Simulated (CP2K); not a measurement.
# Near-edge X-ray absorption of methanol by TDDFT

Aim: the absorption lines of gas-phase methanol (C K and O K edges), atom by atom, and how they depend on functional, basis and the core-level correction.

Program: CP2K 2026.2. Level of theory: linear-response TDDFT with core-valence separation, all-electron GAPW. Results are calculated unless marked as measured.

Report form: the programs' logs are mostly left out.

### Step 1. Set-up

Bond lengths: C1–O2 1.416 Å, C1–H3 1.093 Å, C1–H4 1.093 Å, C1–H5 1.093 Å, O2–H6 0.972 Å. Angles: C1–O2–H6 107.1°, O2–C1–H3 109.5°, O2–C1–H4 109.0°, O2–C1–H5 109.5°, H3–C1–H4 109.4°, H3–C1–H5 110.1°, H4–C1–H5 109.4°.

### Step 2. Relaxing the start structure

The start structure is a rough guess, built from the bonding pattern.

Contents of run.inp:

```
&GLOBAL
  PROJECT mol
  RUN_TYPE GEO_OPT
  PRINT_LEVEL LOW
  PREFERRED_DIAG_LIBRARY SCALAPACK
&END GLOBAL
&MOTION
  &GEO_OPT
    OPTIMIZER BFGS
    MAX_ITER 60
    MAX_FORCE 6.0E-4
    MAX_DR 6.0E-3
    RMS_DR 3.0E-3
  &END GEO_OPT
&END MOTION
&FORCE_EVAL
  &DFT
    BASIS_SET_FILE_NAME BASIS_MOLOPT_UZH
    POTENTIAL_FILE_NAME POTENTIAL_UZH
    CHARGE 0
    &MGRID
      CUTOFF 320
      REL_CUTOFF 40
    &END MGRID
    &SCF
      EPS_SCF 1.0E-6
      MAX_SCF 60
    &END SCF
    &XC
      &XC_FUNCTIONAL PBE
      &END XC_FUNCTIONAL
    &END XC
  &END DFT
  &SUBSYS
    &CELL
      ABC 10 10 10
      PERIODIC XYZ
    &END CELL
    &TOPOLOGY
      &CENTER_COORDINATES
      &END CENTER_COORDINATES
    &END TOPOLOGY
    &COORD
      C    -0.371100   -0.002200    0.009400
      O     0.912900   -0.439400   -0.396400
      H    -0.467600   -0.108200    1.092700
      H    -1.128000   -0.617000   -0.483400
      H    -0.509200    1.042700   -0.279000
      H     1.563000    0.124200    0.056700
    &END COORD
    &KIND C
      BASIS_SET TZV2P-MOLOPT-PBE-GTH-q4
      POTENTIAL GTH-PBE-q4
    &END KIND
    &KIND O
      BASIS_SET TZV2P-MOLOPT-PBE-GTH-q6
      POTENTIAL GTH-PBE-q6
    &END KIND
    &KIND H
      BASIS_SET TZV2P-MOLOPT-PBE-GTH-q1
      POTENTIAL GTH-PBE-q1
    &END KIND
  &END SUBSYS
&END FORCE_EVAL
```

Command:

```
> OMP_NUM_THREADS=2 cp2k.psmp -i run.inp -o run.out
```

Run time: 42 s. Hardware: 2 threads of Arm Neoverse V1, shared host; peak memory 0.59 GiB; 77 s of CPU time.

The optimisation converged. Bond lengths (Å): C1–O2 1.438, C–H 1.097 to 1.103, O–H 0.971.

### Step 3. C K edge, PBEh(45%), aug-cc-pVTZ

One atom of each bonding pattern is excited: C1 (bonded to O and 3 H).

Contents of run.inp:

```
&GLOBAL
  PROJECT mol
  RUN_TYPE ENERGY
  PRINT_LEVEL LOW
  PREFERRED_DIAG_LIBRARY SCALAPACK
&END GLOBAL
&FORCE_EVAL
  &DFT
    BASIS_SET_FILE_NAME EMSL_BASIS_SETS
    POTENTIAL_FILE_NAME POTENTIAL
    AUTO_BASIS RI_XAS MEDIUM
    CHARGE 0
    &MGRID
      CUTOFF 300
      REL_CUTOFF 50
      NGRIDS 5
    &END MGRID
    &QS
      METHOD GAPW
    &END QS
    &POISSON
      PERIODIC NONE
      PSOLVER WAVELET
    &END POISSON
    &SCF
      SCF_GUESS ATOMIC
      EPS_SCF 1.0E-07
      MAX_SCF 60
    &END SCF
    &XC
      &XC_FUNCTIONAL
        &HYB_GGA_XC_PBEH
          _BETA 0.45
        &END HYB_GGA_XC_PBEH
      &END XC_FUNCTIONAL
      &HF
        FRACTION 0.45
        &MEMORY
          MAX_MEMORY 3000
        &END MEMORY
      &END HF
    &END XC
    &XAS_TDP
      &DONOR_STATES
        DEFINE_EXCITED BY_INDEX
        ATOM_LIST 1
        STATE_TYPES 1s
        N_SEARCH 2
        LOCALIZE
      &END DONOR_STATES
      TAMM_DANCOFF T
      N_EXCITED 30
      GRID C 150 200
      &KERNEL
        RI_REGION 3
        &XC_FUNCTIONAL
          &HYB_GGA_XC_PBEH
            _BETA 0.45
          &END HYB_GGA_XC_PBEH
        &END XC_FUNCTIONAL
        &EXACT_EXCHANGE
          FRACTION 0.45
        &END EXACT_EXCHANGE
      &END KERNEL
    &END XAS_TDP
    &LOCALIZE
    &END LOCALIZE
  &END DFT
  &SUBSYS
    &CELL
      ABC 11 11 11
      PERIODIC NONE
    &END CELL
    &TOPOLOGY
      &CENTER_COORDINATES
      &END CENTER_COORDINATES
    &END TOPOLOGY
    &COORD
      C    -0.365897    0.009493    0.020126
      O     0.927604   -0.435203   -0.422239
      H    -0.495652   -0.107296    1.109036
      H    -1.101788   -0.626475   -0.486897
      H    -0.560214    1.059354   -0.256582
      H     1.595947    0.100126    0.036557
    &END COORD
    &KIND C
      BASIS_SET aug-cc-pVTZ
      POTENTIAL ALL
    &END KIND
    &KIND O
      BASIS_SET aug-cc-pVTZ
      POTENTIAL ALL
    &END KIND
    &KIND H
      BASIS_SET aug-cc-pVTZ
      POTENTIAL ALL
    &END KIND
  &END SUBSYS
&END FORCE_EVAL
```

Wall time 43 s (2 threads); peak memory 1.9 GiB.

184 basis functions. The leading line of an atom is its first one with 35 % of the strongest within 2.5 eV of its lowest line over the strength cut. The first lines with a strength over 0.0015, states within 0.01 eV together:

```tsv
atom	energy (eV)	states	strength, one atom
C1 (bonded to O and 3 H)	284.21	1	0.0210
	284.95	1	0.0029
	285.43	1	0.0246
	285.48	1	0.0237
	286.46	1	0.0129
	286.99	1	0.0041
	287.27	1	0.0130
```

On this uncorrected scale the thresholds (GW2X ionisation energy less its shift, from the run below) lie at C1 286.8 eV; lines above them are discretised continuum.

Broadened with Gaussians of full width 0.5 eV, alike atoms added (oscillator strength per eV; rows of zeros left out):

```tsv
E (eV)	sum
283.75	0.004
284.00	0.024
284.25	0.039
284.50	0.016
284.75	0.005
285.00	0.015
285.25	0.060
285.50	0.088
285.75	0.034
286.00	0.006
286.25	0.015
286.50	0.024
286.75	0.015
287.00	0.022
287.25	0.050
287.50	0.076
287.75	0.058
288.00	0.018
288.25	0.012
288.50	0.015
288.75	0.008
289.00	0.002
290.00	0.002
290.25	0.002
290.50	0.002
290.75	0.007
291.00	0.015
291.25	0.020
291.50	0.027
291.75	0.034
292.00	0.031
292.25	0.012
292.50	0.010
292.75	0.032
293.00	0.053
293.25	0.034
293.50	0.008
293.75	0.003
294.00	0.001
294.25	0.002
294.50	0.006
294.75	0.004
295.00	0.001
```

### Step 4. GW2X correction, C K edge

Changed: GW2X switched on. The orbitals of the earlier run with this functional and basis are copied in, so most of the SCF is skipped.

run.inp: that of step 3 with these lines changed.

```diff
@@ -25,3 +25,3 @@
     &SCF
-      SCF_GUESS ATOMIC
+      SCF_GUESS RESTART
       EPS_SCF 1.0E-07
@@ -64,2 +64,4 @@
       &END KERNEL
+      &GW2X
+      &END GW2X
     &END XAS_TDP
```

It took 20 s on 2 threads; peak memory 2 GiB.

The closing ENERGY line (-115.085 Ha) differs from the SCF total energy (-115.644 Ha); it is printed after the GW2X step and isn't used here.

Against PBEh(45%) in aug-cc-pVTZ, the leading line moves by +5.56 eV, to 289.77 eV.

```tsv
atom	GW2X shift (eV)	core ionisation energy (eV)	leading line (eV)	term value (eV)
C1	5.56	292.37	289.77	2.60
```

### Step 5. O K edge, PBEh(45%), aug-cc-pVTZ

One atom of each bonding pattern is excited: O2 (bonded to C and H).

run.inp: that of step 4 with these lines changed.

```diff
@@ -45,3 +45,3 @@
         DEFINE_EXCITED BY_INDEX
-        ATOM_LIST 1
+        ATOM_LIST 2
         STATE_TYPES 1s
@@ -52,3 +52,3 @@
       N_EXCITED 30
-      GRID C 150 200
+      GRID O 150 200
       &KERNEL
@@ -64,4 +64,2 @@
       &END KERNEL
-      &GW2X
-      &END GW2X
     &END XAS_TDP
```

The job ended after 19 s (2 threads; peak memory 1.8 GiB; 31 s of CPU time).

184 basis functions. The leading line of an atom is its first one with 35 % of the strongest within 2.5 eV of its lowest line over the strength cut. The first lines with a strength over 0.0015, states within 0.01 eV together:

```tsv
atom	energy (eV)	states	strength, one atom
O2 (bonded to C and H)	529.65	1	0.0154
	531.13	1	0.0190
	531.81	1	0.0108
	532.35	1	0.0103
	532.60	1	0.0088
	533.40	1	0.0107
	533.48	1	0.0081
```

On this uncorrected scale the thresholds (GW2X ionisation energy less its shift, from the run below) lie at O2 532.7 eV; lines above them are discretised continuum.

Broadened with Gaussians of full width 0.5 eV, alike atoms added (oscillator strength per eV; rows of zeros left out):

```tsv
E (eV)	sum
529.25	0.005
529.50	0.023
529.75	0.026
530.00	0.007
530.25	0.001
530.75	0.007
531.00	0.029
531.25	0.031
531.50	0.015
531.75	0.021
532.00	0.021
532.25	0.025
532.50	0.030
532.75	0.016
533.00	0.007
533.25	0.024
533.50	0.035
533.75	0.018
534.00	0.012
534.25	0.012
534.50	0.010
534.75	0.007
535.00	0.002
536.50	0.001
536.75	0.003
537.00	0.008
537.25	0.014
537.50	0.012
537.75	0.013
538.00	0.010
538.25	0.007
538.50	0.005
538.75	0.008
539.00	0.016
539.25	0.010
539.50	0.004
539.75	0.003
540.00	0.004
540.25	0.008
540.50	0.014
540.75	0.022
```

### Step 6. GW2X correction, O K edge

Changed: GW2X switched on. The orbitals of the earlier run with this functional and basis are copied in, so most of the SCF is skipped.

run.inp: that of step 5 with these lines changed.

```diff
@@ -64,2 +64,4 @@
       &END KERNEL
+      &GW2X
+      &END GW2X
     &END XAS_TDP
```

It took 20 s on 2 threads; peak memory 2 GiB.

The closing ENERGY line (-115.085 Ha) differs from the SCF total energy (-115.644 Ha); it is printed after the GW2X step and isn't used here.

Against PBEh(45%) in aug-cc-pVTZ, the leading line moves by +3.84 eV, to 533.49 eV.

```tsv
atom	GW2X shift (eV)	core ionisation energy (eV)	leading line (eV)	term value (eV)
O2	3.84	536.57	533.49	3.08
```

### Step 7. Another functional, C K edge

Changed: functional from PBEh(45%) to PBE0.

run.inp: that of step 3 with these lines changed.

```diff
@@ -32,3 +32,2 @@
         &HYB_GGA_XC_PBEH
-          _BETA 0.45
         &END HYB_GGA_XC_PBEH
@@ -36,3 +35,3 @@
       &HF
-        FRACTION 0.45
+        FRACTION 0.25
         &MEMORY
@@ -57,3 +56,2 @@
           &HYB_GGA_XC_PBEH
-            _BETA 0.45
           &END HYB_GGA_XC_PBEH
@@ -61,3 +59,3 @@
         &EXACT_EXCHANGE
-          FRACTION 0.45
+          FRACTION 0.25
         &END EXACT_EXCHANGE
```

It took 44 s on 2 threads; peak memory 1.8 GiB; 75 s of CPU time.

Against PBEh(45%) in aug-cc-pVTZ, the leading line moves by -6.39 eV, to 277.82 eV; the strength of C1's goes from 0.0210 to 0.0079, so the two may not be the same state. The next line of C1 over the strength cut lies 1.18 eV higher, against 0.74.

### Step 8. Another functional, O K edge

Changed: functional from PBEh(45%) to PBEh(60%).

run.inp: that of step 5 with these lines changed.

```diff
@@ -25,3 +25,3 @@
     &SCF
-      SCF_GUESS RESTART
+      SCF_GUESS ATOMIC
       EPS_SCF 1.0E-07
@@ -32,3 +32,3 @@
         &HYB_GGA_XC_PBEH
-          _BETA 0.45
+          _BETA 0.60
         &END HYB_GGA_XC_PBEH
@@ -36,3 +36,3 @@
       &HF
-        FRACTION 0.45
+        FRACTION 0.6
         &MEMORY
@@ -57,3 +57,3 @@
           &HYB_GGA_XC_PBEH
-            _BETA 0.45
+            _BETA 0.60
           &END HYB_GGA_XC_PBEH
@@ -61,3 +61,3 @@
         &EXACT_EXCHANGE
-          FRACTION 0.45
+          FRACTION 0.6
         &END EXACT_EXCHANGE
```

Elapsed: 46 s, on 2 threads; peak memory 1.8 GiB; 79 s of CPU time.

Against PBEh(45%) in aug-cc-pVTZ, the leading line moves by +6.20 eV, to 535.85 eV; the strength of O2's goes from 0.0154 to 0.0229. The next line of O2 over the strength cut lies 1.42 eV higher, against 1.48.

### Step 9. Another functional, C K edge

Changed: functional from PBEh(45%) to PBE.

run.inp: that of step 3 with these lines changed.

```diff
@@ -31,12 +31,5 @@
       &XC_FUNCTIONAL
-        &HYB_GGA_XC_PBEH
-          _BETA 0.45
-        &END HYB_GGA_XC_PBEH
+        &PBE
+        &END PBE
       &END XC_FUNCTIONAL
-      &HF
-        FRACTION 0.45
-        &MEMORY
-          MAX_MEMORY 3000
-        &END MEMORY
-      &END HF
     &END XC
@@ -56,9 +49,5 @@
         &XC_FUNCTIONAL
-          &HYB_GGA_XC_PBEH
-            _BETA 0.45
-          &END HYB_GGA_XC_PBEH
+          &PBE
+          &END PBE
         &END XC_FUNCTIONAL
-        &EXACT_EXCHANGE
-          FRACTION 0.45
-        &END EXACT_EXCHANGE
       &END KERNEL
```

Run time: 22 s. Hardware: 2 threads; peak memory 1 GiB; 35 s of CPU time.

Against PBEh(45%) in aug-cc-pVTZ, the leading line moves by -14.70 eV, to 269.51 eV; the strength of C1's goes from 0.0210 to 0.0028, so the two may not be the same state. The next line of C1 over the strength cut lies 1.14 eV higher, against 0.74.

### Step 10. GW2X on another functional, O K edge

Changed: functional from PBEh(45%) to PBEh(60%) and GW2X switched on. The orbitals of the earlier run with this functional and basis are copied in, so most of the SCF is skipped.

run.inp: that of step 5 with these lines changed.

```diff
@@ -32,3 +32,3 @@
         &HYB_GGA_XC_PBEH
-          _BETA 0.45
+          _BETA 0.60
         &END HYB_GGA_XC_PBEH
@@ -36,3 +36,3 @@
       &HF
-        FRACTION 0.45
+        FRACTION 0.6
         &MEMORY
@@ -57,3 +57,3 @@
           &HYB_GGA_XC_PBEH
-            _BETA 0.45
+            _BETA 0.60
           &END HYB_GGA_XC_PBEH
@@ -61,5 +61,7 @@
         &EXACT_EXCHANGE
-          FRACTION 0.45
+          FRACTION 0.6
         &END EXACT_EXCHANGE
       &END KERNEL
+      &GW2X
+      &END GW2X
     &END XAS_TDP
```

Elapsed: 21 s, on 2 threads; peak memory 2 GiB.

The closing ENERGY line (-115.087 Ha) differs from the SCF total energy (-115.651 Ha); it is printed after the GW2X step and isn't used here.

Against PBEh(45%) in aug-cc-pVTZ, the leading line moves by +2.73 eV, to 532.38 eV. The next line of O2 over the strength cut lies 1.42 eV higher, against 1.48.

```tsv
atom	GW2X shift (eV)	core ionisation energy (eV)	leading line (eV)	term value (eV)
O2	-3.47	536.70	532.38	4.32
```

### Step 11. Another basis, C K edge

Changed: basis from aug-cc-pVTZ to 6-31G*.

run.inp: that of step 3 with these lines changed.

```diff
@@ -86,3 +86,3 @@
     &KIND C
-      BASIS_SET aug-cc-pVTZ
+      BASIS_SET 6-31G*
       POTENTIAL ALL
@@ -90,3 +90,3 @@
     &KIND O
-      BASIS_SET aug-cc-pVTZ
+      BASIS_SET 6-31G*
       POTENTIAL ALL
@@ -94,3 +94,3 @@
     &KIND H
-      BASIS_SET aug-cc-pVTZ
+      BASIS_SET 6-31G*
       POTENTIAL ALL
```

The job ended after 16 s (2 threads; peak memory 0.95 GiB; 24 s of CPU time).

Against PBEh(45%) in aug-cc-pVTZ, the leading line moves by +1.02 eV, to 285.23 eV; the strength of C1's goes from 0.0210 to 0.0407. The next line of C1 over the strength cut lies 1.52 eV higher, against 0.74.

```tsv
atom	energy (eV)	states	strength, one atom
C1 (bonded to O and 3 H)	285.23	1	0.0407
	286.75	1	0.0413
	286.91	1	0.0539
	287.18	1	0.0081
```

### Step 12. The C K edge level by level

```tsv
level	exact exchange (%)	C1 (eV)
PBE	0	269.51
PBE0	25	277.82
PBEh(45%)	45	284.21
PBEh(45%) + GW2X	45	289.77
```

Leading lines.

### Step 13. The O K edge level by level

```tsv
level	exact exchange (%)	O2 (eV)
PBEh(45%)	45	529.65
PBEh(60%)	60	535.85
PBEh(45%) + GW2X	45	533.49
PBEh(60%) + GW2X	60	532.38
```

Leading lines.

### Step 14. What came out

```
C 1s ionisation energy, PBEh(45%) + GW2X  : C1 292.37 eV
O 1s ionisation energy, PBEh(45%) + GW2X  : O2 536.57 eV
C K edge, leading lines, PBEh(45%) + GW2X : C1 289.77 eV
O K edge, leading lines, PBEh(45%) + GW2X : O2 533.49 eV
```

**Reading.** At the C K edge the leading line of C1 moves from 269.5 eV (PBE) to 284.2 eV (PBEh(45%)); with GW2X it lies at 289.8 eV (PBEh(45%)). With GW2X the ionisation energy of O2 follows the functional less (536.57 and 536.70 eV) than the term value does (3.08 and 4.32 eV). At the O K edge the leading line of O2 moves from 529.6 eV (PBEh(45%)) to 535.9 eV (PBEh(60%)); with GW2X it lies at 533.5 eV (PBEh(45%)) and 532.4 eV (PBEh(60%)). Lines are vertical, at one geometry, with no vibrational structure. GW2X ionisation energies and lines can be off by 1 to 2 eV either way, and a good line position may hide errors that cancel. These values hold no scalar relativity, about 0.1 eV for C 1s. Rydberg lines, and the discretised continuum above threshold, depend on the basis and the box.

[Logs are printed without paths, hosts, clocks, repeated set-up lines and the standing remarks that a program may print on its own settings, such as how far it seeks lower states.]

[Hosts, paths, dates, database ids (printed as entryN), source tags and the programs' standing remarks are cut or masked in the printed files.]
